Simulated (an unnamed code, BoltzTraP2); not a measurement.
**KLuS2 (invented, CuAu-ordered zincblende type): band edges, effective masses and transport**

Aim: where do the bands of KLuS2 (invented, CuAu-ordered zincblende type) have their extrema, how heavy are electrons and holes, and what Seebeck coefficient follows?

Method: DFT PBEsol, scalar-relativistic, plane waves, PAW, in the unnamed code.

Most raw output is cut from this account.

## (1) The structure

It takes space group P-4m2 (No. 115, tetragonal). Conventional cell: a = 4.817 Å, b = 4.817 Å, c = 6.813 Å, α = 90.00°, β = 90.00°, γ = 90.00°. Nearest to K lie 4 S at 2.95 Å. Nearest to Lu lie 4 S at 2.95 Å. S has 2 K at 2.95 Å and 2 Lu at 2.95 Å nearest. Farther neighbours and most contacts between anions are not listed.

## (2) A first look on a coarse mesh

A cheap first run: it tells metal from semiconductor and sets the mesh and the occupations of what follows.

input.yaml reads:

```yaml
crystal:
  lattice:
    - [4.81733, 0.0, 0.0]
    - [0.0, 4.81733, 0.0]
    - [0.0, 0.0, 6.81273]
  atoms:
    - { symbol: K, position: [0.0, 0.0, 0.0] }
    - { symbol: Lu, position: [0.5, 0.5, 0.5] }
    - { symbol: S, position: [0.0, 0.5, 0.25] }
    - { symbol: S, position: [0.5, 0.0, 0.75] }
kpoints:
  mp_grid: { grid: [4, 4, 4] }
hamiltonian:
  xc: pbesol
scf:
  occupations: { method: gaussian, width: 0.1 }
output:
  forces: true
  stress: true
  eigenvalues: true
```

Started as:

```sh
dft run input.yaml --threads 2 --pin off --max-ram 5120MiB --backend cpu --events-out ev --progress --plain --runs-dir out
```

Run time: 3.3 s. Hardware: 2 threads of Intel Xeon Platinum 8488C (Sapphire Rapids), shared host; peak memory 0.45 GiB; 6.3 s of CPU time.

A gap read on the k-mesh alone can miss the band edges.

This step gave:

```
free energy                         : -17901.4923 eV
pressure                            : -6.560 GPa
energy per atom                     : -4475.3731 eV
volume per atom                     : 39.53 Å³
VBM k                               : -0.5, -0.5, 0
CBM k                               : 0, 0, 0
gap on the ground-state mesh        : 1.893 eV
direct gap on the ground-state mesh : 2.045 eV
```

Force by atom:

| atom | x (eV/Å) | y (eV/Å) | z (eV/Å) | size |
| --- | --- | --- | --- | --- |
| K1 | 0.00 | 0.00 | 0.00 | 0.00 |
| Lu2 | 0.00 | 0.00 | 0.00 | 0.00 |
| S3 | 0.00 | 0.00 | 2.41 | 2.41 |
| S4 | 0.00 | 0.00 | -2.41 | 2.41 |

The cell starts stretched (-6.6 GPa), and the mesh shows a gap of 1.89 eV.

## (3) Rough relaxation

The start is far from rest, so a rough relaxation on the coarse mesh comes first.

input.yaml, as its differences from that of step 2:

```diff
@@ -20 +20,6 @@
   eigenvalues: true
+relax:
+  adjacent_minimum: "off"
+  f_tol: 0.05
+  max_steps: 80
+  cell: { stress_tol: 0.5 }
```

Run time: 39 s. Hardware: 2 threads; peak memory 0.48 GiB.

Relaxation path:

| step | energy less that of the first step (eV) | largest force component (eV/Å) | pressure (GPa) | volume (Å³) |
| --- | --- | --- | --- | --- |
| 1 | 0.0000 | 2.4085 | -6.56 | 158.10 |
| 2 | -1.1177 | 1.5677 | -5.57 | 149.35 |
| 3 | -1.8777 | 0.3864 | -2.48 | 137.23 |
| 4 | -1.9918 | 0.6029 | 1.36 | 127.85 |
| 5 | -2.0509 | 0.1625 | 0.21 | 129.10 |
| 6 | -2.0951 | 0.1827 | -0.27 | 128.21 |
| 7 | -2.1072 | 0.1129 | -0.12 | 127.56 |
| 8 | -2.1091 | 0.0035 | 0.01 | 127.64 |
| 9* | -2.1081 | 0.0030 | 0.01 | 127.64 |

Relaxation steps marked * repeat the geometry before them on a plane-wave basis chosen anew for their cell, so energy and pressure can jump there.

Forces are held to the 8 operations that the run works with; a distortion that breaks them can't arise in this run.

```csv
cell as run,before,after,change
a (Å),4.817,4.171,-13.4 %
b (Å),4.817,4.171,-13.4 %
c (Å),6.813,7.337,+7.7 %
volume (Å³/atom),39.53,31.91,-19.3 %
```

The atoms that moved most (Å, as changes of fractional coordinates times the final cell):

```
atom     dx     dy      dz  length
  S4  0.000  0.000  -0.392   0.392
  S3  0.000  0.000   0.392   0.392
```

This step gave:

| Property | Result |
| --- | --- |
| free energy | -17903.6003 eV |
| pressure | 0.01330 GPa |
| energy per atom | -4475.9001 eV |
| volume per atom | 31.91 Å³ |
| VBM k | 0, 0, 0 |
| gap on the ground-state mesh | 2.918 eV |
| direct gap on the ground-state mesh | 2.918 eV |

The relaxation ends with a largest force component of 0.0030 eV/Å and a pressure of 0.01 GPa.

## (4) Relaxation

Gaps and masses hang on the geometry, which is therefore relaxed at this level first.

input.yaml reads:

```yaml
crystal:
  lattice:
    - [4.1711429891, 0.0, 0.0]
    - [0.0, 4.1711429891, 0.0]
    - [0.0, 0.0, 7.3365618203]
  atoms:
    - { symbol: K, position: [0.0, 0.0, 0.0] }
    - { symbol: Lu, position: [0.5, 0.5, 0.5] }
    - { symbol: S, position: [0.0, 0.5, 0.3034168578] }
    - { symbol: S, position: [0.5, 0.0, 0.6965831422] }
kpoints:
  mp_grid: { grid: [6, 6, 4] }
hamiltonian:
  xc: pbesol
scf:
  occupations: { method: gaussian, width: 0.02 }
output:
  forces: true
  stress: true
  eigenvalues: true
relax:
  adjacent_minimum: "off"
  f_tol: 0.005
  max_steps: 80
  cell: { stress_tol: 0.05 }
```

Wall time 11 s (2 threads); peak memory 0.46 GiB.

Little changed from the start: no atom moved by 0.005 Å and no cell edge by 0.1 %.

Numbers from this step:

```
free energy     : -17903.6024 eV
pressure        : 0.008183 GPa
energy per atom : -4475.9006 eV
```

## (5) Tight relaxation

The runs that follow take small differences, which need a base closer to rest than an ordinary relaxation gives.

input.yaml, the sections that differ from step 4:

```yaml
scf:
  occupations: { method: fixed }
output:
  forces: true
  stress: true
  eigenvalues: true
  write_density: true
  write_potential: true
  elf: true
  volumetric_format: npy
relax:
  adjacent_minimum: "off"
  f_tol: 0.001
  max_steps: 60
  cell: { stress_tol: 0.01 }
# crystal, kpoints, hamiltonian: as in step 4
```

The job ended after 21 s (2 threads; peak memory 0.5 GiB).

Step by step:

| step | energy less that of the first step (eV) | largest force component (eV/Å) | pressure (GPa) | volume (Å³) |
| --- | --- | --- | --- | --- |
| 1 | 0.0000 | 0.0044 | 0.01 | 127.64 |
| 2 | 0.0000 | 0.0002 | 0.01 | 127.67 |
| 3 | 0.0000 | 0.0008 | 0.00 | 127.68 |
| 4* | 0.0000 | 0.0008 | 0.00 | 127.68 |

Relaxation steps marked * repeat the geometry before them on a plane-wave basis chosen anew for their cell, so energy and pressure can jump there.

The run keeps the 8 symmetry operations that it works with, so distortions that break them were not tested.

```
conventional cell, symmetrised  before  after  change
                         a (Å)   4.171  4.169  -0.1 %
                         b (Å)   4.171  4.169  -0.1 %
                         c (Å)   7.337  7.347  +0.1 %
              volume (Å³/atom)   31.91  31.92  +0.0 %
```

The relaxed structure:

```xyz
4
Lattice="4.1689 0.0000 0.0000 0.0000 4.1689 0.0000 0.0000 0.0000 7.3467" Properties=species:S:1:pos:R:3 pbc="T T T"
K     0.0000    0.0000    0.0000
Lu    2.0844    2.0844    3.6733
S     0.0000    2.0844    2.2296
S     2.0844    0.0000    5.1171
```

Numbers from this step:

```yaml
free_energy: -17903.6025 eV
pressure: -0.002285 GPa
volume_per_atom: 31.92 Å³
gap_on_the_ground_state_mesh: 2.915 eV
direct_gap_on_the_ground_state_mesh: 2.915 eV
```

Valence density in the ac plane at fractional y = 0.500, with atoms of Lu and S within 0.2 Å of it. It is the smooth field of the valence electrons, not physical close to the nuclei.

Ten steps, logarithmic in the rise over the least value, from '_' (0 e/Å³) to '@' (39 e/Å³), each cell a mean:
```
____________________________
____________________________
____________________________
____________________________
____________________________
____________________________
____________________________
____________________________
__________....::....________
________..--++++==::..______
________::++##%%##==..______
______..--**@@@@%%++::..____
........--**%%@@##++::......
::::....::==****++--......::
::::::....::----::....::::::
::::::::..________....::::::
..::::::..__________..::::::
::::::..____________..::::::
::::::..______________..::::
......__________________....
..__________________________
____________________________
____________________________
____________________________
```
Columns run along a (4.2 Å), rows up along c (7.3 Å). Atoms in or near the plane, at fractional coordinates: Lu at (0.50, 0.50), S at (0.00, 0.30).

ELF in the ac plane at fractional y = 0.500, with atoms of Lu and S within 0.2 Å of it. It is the smooth field of the valence electrons, not physical close to the nuclei.

Values, 24 rows by 14 columns, each cell a mean:
```
0.01 0.01 0.01 0.00 0.00 0.00 0.00 0.01 0.00 0.00 0.00 0.00 0.01 0.01
0.00 0.00 0.00 0.00 0.01 0.01 0.01 0.01 0.01 0.01 0.00 0.00 0.00 0.00
0.00 0.00 0.00 0.01 0.01 0.02 0.02 0.02 0.02 0.02 0.01 0.01 0.00 0.00
0.00 0.00 0.01 0.02 0.03 0.03 0.04 0.04 0.04 0.03 0.02 0.02 0.01 0.00
0.01 0.01 0.02 0.03 0.04 0.05 0.05 0.05 0.05 0.05 0.04 0.03 0.01 0.01
0.01 0.01 0.03 0.04 0.05 0.05 0.06 0.06 0.05 0.05 0.04 0.03 0.02 0.01
0.01 0.02 0.03 0.04 0.04 0.04 0.04 0.04 0.04 0.04 0.04 0.03 0.02 0.02
0.02 0.02 0.03 0.03 0.04 0.05 0.06 0.07 0.06 0.04 0.03 0.03 0.02 0.02
0.04 0.03 0.02 0.03 0.09 0.19 0.31 0.33 0.27 0.16 0.05 0.03 0.03 0.03
0.12 0.08 0.04 0.07 0.32 0.59 0.75 0.77 0.71 0.53 0.19 0.05 0.05 0.09
0.32 0.20 0.07 0.12 0.53 0.81 0.87 0.86 0.86 0.77 0.34 0.09 0.10 0.24
0.62 0.49 0.18 0.14 0.58 0.84 0.85 0.82 0.86 0.81 0.38 0.12 0.29 0.54
0.77 0.72 0.40 0.17 0.47 0.79 0.86 0.85 0.85 0.74 0.29 0.20 0.56 0.74
0.83 0.83 0.71 0.37 0.26 0.56 0.80 0.83 0.74 0.48 0.22 0.47 0.80 0.84
0.71 0.80 0.84 0.65 0.24 0.25 0.47 0.53 0.38 0.22 0.38 0.73 0.84 0.77
0.20 0.50 0.84 0.83 0.48 0.17 0.10 0.10 0.10 0.22 0.66 0.84 0.76 0.39
0.04 0.34 0.81 0.85 0.67 0.32 0.07 0.04 0.13 0.42 0.78 0.85 0.68 0.21
0.38 0.60 0.83 0.84 0.71 0.44 0.10 0.05 0.20 0.53 0.78 0.84 0.77 0.52
0.81 0.84 0.85 0.80 0.66 0.41 0.10 0.06 0.20 0.49 0.73 0.82 0.86 0.83
0.88 0.86 0.82 0.74 0.56 0.32 0.08 0.04 0.15 0.39 0.65 0.77 0.84 0.87
0.80 0.78 0.71 0.61 0.41 0.20 0.05 0.03 0.09 0.25 0.50 0.64 0.75 0.79
0.60 0.57 0.49 0.39 0.22 0.10 0.02 0.02 0.04 0.12 0.29 0.42 0.53 0.58
0.21 0.20 0.16 0.12 0.06 0.03 0.01 0.01 0.01 0.03 0.08 0.13 0.18 0.20
0.04 0.04 0.03 0.02 0.01 0.01 0.00 0.00 0.00 0.01 0.02 0.03 0.04 0.04
```
Columns run along a (4.2 Å), rows up along c (7.3 Å). Atoms in or near the plane, at fractional coordinates: Lu at (0.50, 0.50), S at (0.00, 0.30).

Electrostatic potential energy in the ac plane at fractional y = 0.500, with atoms of Lu and S within 0.2 Å of it. With pseudopotentials it is smooth inside the atoms' cores, unlike the true potential.

Values in eV, 24 rows by 14 columns, each cell a mean:
```
  7   7   8   8   8   8   9   9   8   8   8   8   7   7
  7   7   8   8   8   8   9   9   9   8   8   8   7   7
  8   8   8   8   8   9   9   9   9   9   8   8   8   8
  8   8   8   8   9   9   9   9   9   9   9   8   8   8
  8   8   8   9   9   9   9   9   9   9   9   8   8   8
  8   8   8   8   8   8   8   8   8   8   8   8   8   8
  8   8   8   8   7   6   6   6   6   6   7   8   8   8
  8   8   7   6   5   3   1   0   2   3   5   7   8   8
  8   8   6   4   1  -4 -11 -13  -8  -3   2   5   7   8
  8   7   5   2  -7 -22 -40 -44 -34 -18  -3   3   6   8
  8   7   4  -1 -18 -42 -58 -60 -55 -36  -9   1   6   7
  8   7   4  -2 -25 -53 -60 -60 -60 -47 -13   0   6   7
  6   6   4  -1 -22 -49 -60 -60 -58 -42 -11   0   5   6
 -6  -3   1   1 -10 -29 -49 -52 -42 -23  -4   1   0  -4
-28 -23  -7   0  -2  -9 -20 -23 -16  -7   0   0 -13 -25
-28 -32 -20  -2   3   2  -1  -2   0   2   2  -6 -28 -31
-22 -30 -24  -3   5   5   5   4   5   6   4  -8 -31 -27
-30 -32 -17   0   7   8   7   7   7   8   5  -3 -26 -32
-24 -18  -3   5   8   9   9   8   9   9   7   4  -9 -20
 -2   1   5   8   9   9   9   9   9   9   9   7   4   0
  7   7   8   9   9   9   9   9   9   9   9   9   8   7
  8   8   8   9   9   9   9   9   9   9   9   9   8   8
  8   8   8   8   8   8   9   9   9   8   8   8   8   8
  7   7   8   8   8   8   8   8   8   8   8   8   8   7
```
Columns run along a (4.2 Å; values clipped at the 3rd and 97th percentile), rows up along c (7.3 Å). Atoms in or near the plane, at fractional coordinates: Lu at (0.50, 0.50), S at (0.00, 0.30).

## (6) Bands over the whole zone

A mesh of 14×14×8 points at fixed density shows where the extrema lie and feeds the interpolation.

input.yaml reads:

```yaml
crystal:
  lattice:
    - [4.1688519007, 0.0, 0.0]
    - [0.0, 4.1688519007, 0.0]
    - [0.0, 0.0, 7.3466902938]
  atoms:
    - { symbol: K, position: [0.0, 0.0, 0.0] }
    - { symbol: Lu, position: [0.5, 0.5, 0.5] }
    - { symbol: S, position: [0.0, 0.5, 0.303482107] }
    - { symbol: S, position: [0.5, 0.0, 0.696517893] }
kpoints:
  mp_grid: { grid: [6, 6, 4] }
  band_path:
    path:
      - [[0.0, 0.0, 0.0], [0.0, 0.5, 0.0], [0.5, 0.5, 0.0], [0.0, 0.0, 0.0], [0.0, 0.0, 0.5], [0.0, 0.5, 0.5], [0.5, 0.5, 0.5], [0.0, 0.0, 0.5]]
      - [[0.0, 0.5, 0.0], [0.0, 0.5, 0.5]]
      - [[0.5, 0.5, 0.0], [0.5, 0.5, 0.5]]
    npoints: 8
hamiltonian:
  xc: pbesol
scf:
  occupations: { method: gaussian, width: 0.01 }
  n_extra_bands: 10
output:
  eigenvalues: true
  boltztrap: { nscf_kmesh: [14, 14, 8] }
checkpoint:
  read: start.run
  write: ck
  compress: false
  write_wavefunctions: false
  write_every: 100000
```

Elapsed: 29 s, on 2 threads; peak memory 0.68 GiB.

This step gave:

```
free energy : -17903.6026 eV
```

The electronic bands at the labelled points (eV, zero at the Fermi level of the run; v1 is the highest filled band, c1 the lowest empty one):

| point | v4 | v3 | v2 | v1 | c1 | c2 | c3 | c4 |
| --- | --- | --- | --- | --- | --- | --- | --- | --- |
| Γ | -2.69 | -2.69 | -1.46 | -1.46 | 1.46 | 2.40 | 2.63 | 3.53 |
| halfway | -2.62 | -2.62 | -2.12 | -1.52 | 2.30 | 2.71 | 2.96 | 3.40 |
| X | -2.86 | -2.54 | -2.21 | -1.59 | 2.83 | 3.40 | 3.43 | 3.46 |
| halfway | -2.64 | -2.49 | -2.13 | -1.75 | 2.19 | 2.20 | 3.03 | 3.72 |
| M | -2.60 | -2.06 | -2.06 | -1.72 | 1.64 | 1.64 | 2.95 | 3.42 |
| halfway | -2.68 | -2.51 | -2.41 | -1.69 | 2.32 | 2.35 | 3.00 | 3.72 |
| Γ | -2.69 | -2.69 | -1.46 | -1.46 | 1.46 | 2.40 | 2.63 | 3.53 |
| halfway | -2.68 | -2.68 | -1.47 | -1.47 | 1.68 | 2.54 | 2.71 | 3.54 |
| Z | -2.67 | -2.67 | -1.49 | -1.49 | 1.96 | 2.50 | 3.11 | 3.53 |
| halfway | -2.87 | -2.61 | -1.98 | -1.54 | 2.49 | 3.06 | 3.17 | 3.47 |
| R | -2.84 | -2.55 | -1.99 | -1.60 | 2.98 | 3.42 | 3.53 | 3.57 |
| halfway | -2.70 | -2.49 | -2.12 | -1.88 | 2.18 | 2.32 | 3.14 | 3.91 |
| A | -2.72 | -2.06 | -2.06 | -2.04 | 1.63 | 1.63 | 3.02 | 3.54 |
| halfway | -2.80 | -2.59 | -2.26 | -1.80 | 2.47 | 2.48 | 3.32 | 3.75 |
| Z | -2.67 | -2.67 | -1.49 | -1.49 | 1.96 | 2.50 | 3.11 | 3.53 |
| jump to X | -2.86 | -2.54 | -2.21 | -1.59 | 2.83 | 3.40 | 3.43 | 3.46 |
| halfway | -2.85 | -2.55 | -2.09 | -1.60 | 2.90 | 3.40 | 3.50 | 3.50 |
| R | -2.84 | -2.55 | -1.99 | -1.60 | 2.98 | 3.42 | 3.53 | 3.57 |
| jump to M | -2.60 | -2.06 | -2.06 | -1.72 | 1.64 | 1.64 | 2.95 | 3.42 |
| halfway | -2.66 | -2.06 | -2.06 | -1.87 | 1.64 | 1.64 | 2.98 | 3.62 |
| A | -2.72 | -2.06 | -2.06 | -2.04 | 1.63 | 1.63 | 3.02 | 3.54 |

On this path the gap is direct, 2.92 eV, with the valence top at Γ and the conduction bottom at Γ.

## (7) Curvature at the band edges

Central differences along 13 directions give the curvature at each extremum. Two step lengths are used, which the caption names.

input.yaml, the sections that differ from step 6:

```yaml
kpoints:
  mp_grid: { grid: [6, 6, 4] }
output:
  eigenvalues: true
  eigenstates:
    kpoints:
      - [0.0, 0.0, 0.0]
      - [0.005307947, 0.0, 0.0]
      - [0.0, 0.005307947, 0.0]
      - [0.0, 0.0, 0.009354097]
      - [0.003753285, 0.003753285, 0.0]
      - [0.003753285, -0.003753285, 0.0]
      - [0.003753285, 0.0, 0.006614345]
      - [0.003753285, 0.0, -0.006614345]
      [... 204 more points cut here ...]
# crystal, hamiltonian, scf, checkpoint: as in step 6
```

It took 30 s on 2 threads; peak memory 0.73 GiB; 59 s of CPU time.

This step gave:

* gap: 2.915 eV
* least direct gap at the extrema: 2.915 eV

Principal masses from central differences at 0.008 and 0.03 1/Å; none where several bands meet, where no mass tensor could be fitted or where the gap at the point is too small for a parabola. Band extrema:

```
      band  point    k1    k2    k3  valleys in the zone  degeneracy  E - E_VBM (eV)  direct gap there (eV)  m1 (m_e)  m2 (m_e)  m3 (m_e)  DOS mass of one valley (m_e)  conductivity mass (m_e)  non-parabolicity (1/eV)
conduction      Γ     0     0     0                    1           1           2.915                  2.915     0.386     0.386     0.647                         0.459                    0.446                        -
conduction      A  -0.5  -0.5  -0.5                    1           2           3.089                  3.666         -         -         -                             -                        -                        -
   valence      Γ     0     0     0                    1           2               0                  2.915         -         -         -                             -                        -                        -
   valence      M  -0.5  -0.5     0                    1           1         -0.2594                  3.359      0.97      6.15      6.15                          3.32                     2.21                        -
```

Cartesian directions of the cell. Directional masses, by row:

| band | point | branch from the edge | offset from the edge (eV) | m along 100 (m_e) | m along 010 (m_e) | m along 001 (m_e) | m along 110 (m_e) | m along 101 (m_e) | m along 011 (m_e) | m along 111 (m_e) |
| --- | --- | --- | --- | --- | --- | --- | --- | --- | --- | --- |
| conduction | Γ | 1 | 0 | 0.387 | 0.387 | 0.647 | 0.386 | 0.483 | 0.483 | 0.446 |
| conduction | A | 1 | 0 | 1.55 | 1.55 | 26.2 | 1.09 | 2.95 | 2.95 | 1.61 |
| conduction | A | 2 | 0 | 0.702 | 0.702 | 26.2 | 0.87 | 1.37 | 1.37 | 1.28 |
| valence | Γ | 1 | 0 | 6.87 | 6.87 | 9.28 | 2.61 | 7.89 | 7.89 | 3.42 |
| valence | Γ | 2 | 0 | 0.543 | 0.543 | 9.28 | 0.626 | 1.03 | 1.03 | 0.908 |
| valence | M | 1 | 0 | 6.12 | 6.12 | 0.969 | 6.15 | 1.68 | 1.68 | 2.21 |

Band alignment, in eV, zero at the valence-band maximum:

|  | energy (eV) |
| --- | --- |
| conduction Γ | 2.92 |
| conduction A | 3.09 |
| conduction A | 3.09 |
| valence Γ | 0.00 |
| valence Γ | 0.00 |
| valence M | -0.26 |

The refined gap is 2.915 eV, within a few meV of the value on the ground-state mesh. Spin–orbit coupling is left out, and with these heavy atoms it can move the edges and change the masses.

(Continued in part 2 of 3.)

[Launcher and loader lines and one remark on files are left out of these logs.]

[Logs are printed without paths, hosts, clocks, repeated set-up lines and the standing remarks that a program may print on its own settings, such as how far it seeks lower states.]

[Hosts, paths, dates, database ids (printed as entryN), source tags and the programs' standing remarks are cut or masked in the printed files.]
